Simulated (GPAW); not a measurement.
# honeycomb SbBi monolayer in an electric field, part 2 of 2

Aim: the dipole that a field along the normal induces in honeycomb SbBi monolayer.

GPAW 26.7.0; GPAW, PAW setups; layer in a repeated cell with vacuum, relaxation of atoms and in-plane cell (the session's first sound run).

So far. Step 5 (Field on): The dipole is now -0.0874 e Å, against -0.048 in the run without a field. Step 8 (In a field): The dipole is now -0.00779 e Å, against -0.048 in the run without a field.

### Step 9. In a field

Level of this step: GPAW, PAW setups; slab in vacuum (GPAW).

run.py

```python
import json
import numpy as np
from ase import Atoms
from gpaw import GPAW, PW
from gpaw.external import ConstantElectricField

slab = Atoms(
    ['Bi', 'Sb'],
    positions=[
        [2.11578, 1.22155, 7.00000],
        [0.00000, 2.44310, 8.68020]],
    cell=[[4.23156, 0.0, 0.0], [-2.11578, 3.66465, 0.0], [0.0, 0.0, 15.6802]],
    pbc=[True, True, False])

slab.calc = GPAW(mode=PW(400), xc='PBE', kpts={'size': (9, 9, 1), 'gamma': True},
                 occupations={'name': 'fermi-dirac', 'width': 0.05}, nbands='160%',
                 convergence={'density': 1e-05}, maxiter=200,
                 poissonsolver={'dipolelayer': 'xy'},
                 external=ConstantElectricField(0.2, [0, 0, 1]),
                 symmetry={'tolerance': 1e-3}, txt='slab.txt')
result = {}
energy = slab.get_potential_energy()
fermi = slab.calc.get_fermi_level()
v = slab.calc.get_electrostatic_potential().mean((0, 1)) - fermi
n = slab.calc.get_pseudo_density().mean((0, 1))
L = slab.cell[2, 2]
z = np.arange(len(v)) * L / len(v)
low, high = slab.positions[:, 2].min(), slab.positions[:, 2].max()
below, above = np.interp([low - 4.8, high + 4.8], z, v)
slopes = [np.interp(x, z, np.gradient(v, z)) for x in (low - 4.8, high + 4.8)]
eps = np.array([[slab.calc.get_eigenvalues(k, s) for k in range(len(slab.calc.get_ibz_k_points()))]
                for s in range(slab.calc.get_number_of_spins())]) - fermi
top, bottom = eps[eps < 0].max(), eps[eps > 0].min()
dipole = slab.get_dipole_moment()[2]
print(f'energy {energy:.4f} eV, Fermi level {fermi:.4f} eV, dipole {dipole:.5f} e A')
print(f'potential 4.8 A off the faces, from the Fermi level: lower {below:.4f} eV, upper {above:.4f} eV')
print(f'slope of the potential there: lower {slopes[0]:.5f}, upper {slopes[1]:.5f} eV/A')
print(f'nearest levels on the mesh: {top:.4f} and {bottom:.4f} eV')
print('magnetic moment', round(slab.get_magnetic_moment(), 3))
result.update(energy=energy, fermi=fermi, dipole=dipole, below=below, above=above, slopes=slopes, edges=[top, bottom],
              z=z.tolist(), v=v.tolist(), n=n.tolist(), positions=slab.positions.tolist(),
              forces=slab.get_forces(apply_constraint=False).tolist(), moments=slab.get_magnetic_moments().tolist())
json.dump(result, open('result.json', 'w'))
```

The run is started by

```bash
> OMP_NUM_THREADS=1 OPENBLAS_NUM_THREADS=1 python run.py
```

The program printed:

```text
energy -8.7102 eV, Fermi level -1.1895 eV, dipole 0.03215 e A
potential 4.8 A off the faces, from the Fermi level: lower 4.2278 eV, upper 3.8528 eV
slope of the potential there: lower -0.00125, upper 0.00036 eV/A
nearest levels on the mesh: -0.5062 and 0.4838 eV
magnetic moment 0.0
```

Wall time 59 s (1 thread of Arm Neoverse V2, shared host); peak memory 0.28 GiB.

The dipole is now 0.0322 e Å, against -0.048 in the run without a field.

### Step 10. Field on

Changes to run.py since step 9:

```diff
@@ -18,3 +18,3 @@
                  poissonsolver={'dipolelayer': 'xy'},
-                 external=ConstantElectricField(0.2, [0, 0, 1]),
+                 external=ConstantElectricField(0.3, [0, 0, 1]),
                  symmetry={'tolerance': 1e-3}, txt='slab.txt')
```

The program printed:

```text
energy -8.7154 eV, Fermi level -1.2015 eV, dipole 0.07225 e A
potential 4.8 A off the faces, from the Fermi level: lower 4.4780 eV, upper 3.6351 eV
slope of the potential there: lower -0.00159, upper 0.00031 eV/A
nearest levels on the mesh: -0.5027 and 0.4795 eV
magnetic moment 0.0
```

The job ended after 59 s (1 thread; peak memory 0.28 GiB).

The dipole is now 0.0723 e Å, against -0.048 in the run without a field.

### Step 11. The series

The members are put on one axis.

This step: induced dipole against applied field (GPAW 26.7.0).

Table of dipole along the normal by field:

```csv
field (V/Å),dipole along the normal (e·Å)
-0.200,-0.127
-0.100,-0.0874
-0.050,-0.0675
0.000,-0.0478
0.050,-0.0277
0.100,-0.00779
0.200,0.0322
0.300,0.0723
```

### Step 12. A changed run

One more run, with changed settings.

This step: GPAW, PAW setups; slab in vacuum (GPAW 26.7.0).

Changes to run.py since step 10:

```diff
@@ -16,5 +16,5 @@
                  occupations={'name': 'fermi-dirac', 'width': 0.05}, nbands='160%',
-                 convergence={'density': 1e-05}, maxiter=200,
+                 convergence={'density': 1e-05}, maxiter=75,
                  poissonsolver={'dipolelayer': 'xy'},
-                 external=ConstantElectricField(0.3, [0, 0, 1]),
+                 external=ConstantElectricField(3.0, [0, 0, 1]),
                  symmetry={'tolerance': 1e-3}, txt='slab.txt')
```

The program printed:

```text
energy -11.0134 eV, Fermi level -4.4143 eV, dipole 1.86863 e A
potential 4.8 A off the faces, from the Fermi level: lower 19.1334 eV, upper -0.9236 eV
slope of the potential there: lower -1.81857, upper 0.04148 eV/A
nearest levels on the mesh: -0.0102 and 0.1274 eV
magnetic moment 0.0
```

It took 86 s on 1 thread; peak memory 0.28 GiB.

The run finished. A setting was moved off its sound value on purpose, so it serves as a test and not as the result.

The fault put into the input: a field far too strong (field = 3.0).

Side by side:

```csv
quantity,this run,sound run,difference
dipole along the normal (e·Å),1.8686,-0.047785,1.92
```

The dipole along the normal changes sign: 1.87 e·Å against -0.0478 e·Å.

### Step 13. Results

- work function, upper and lower face (Fermi level placed in the gap by the smearing): 4.295 and 3.739 eV
- ionisation energy from the upper face (highest filled level on the mesh): 4.81 eV
- electron affinity from the upper face (lowest empty Kohn-Sham level on the mesh): 3.80 eV
- dipole along the normal: -0.0478 e Å
- induced dipole per field: 0.399 e Å per V/Å
- out-of-plane polarisability per area, α/(ε0 A): 4.65 Å

In words: The field induces 0.399 e Å per V/Å, a polarisable thickness α/(ε0 A) of 4.65 Å beside 1.68 Å between the outermost nuclei. A perfect conductor would give the distance between its two image planes; a dielectric of thickness t gives t(1 - 1/ε). The two faces differ by 0.56 eV, the step that the slab's dipole makes (e p/(ε0 A) gives 0.56 eV), so the dipole layer is needed. The levels nearest the Fermi level on the mesh lie 1.00 eV apart, so the slab is gapped there: the smearing puts the Fermi level inside the gap, and from either face the ionisation energy is the work function plus 0.51 eV. Both are Kohn-Sham levels on the mesh, and semilocal gaps are too small, so the affinity tends to come out too large and the ionisation energy too small. The induced dipole is linear in the field over this range. With elements this heavy, spin-orbit coupling can move band edges by tenths of an eV. The relaxation of atoms and cell ran in a fully periodic cell without the dipole layer, so the atoms of this polar layer felt a small spurious field. The layer's cell and atoms come from the relaxation; spin-orbit coupling and temperature are left out.

[Logs are printed without paths, hosts, clocks, repeated set-up lines and the standing remarks that a program may print on its own settings, such as how far it seeks lower states.]

[Hosts, paths, dates, database ids (printed as entryN), source tags and the programs' standing remarks are cut or masked in the printed files.]
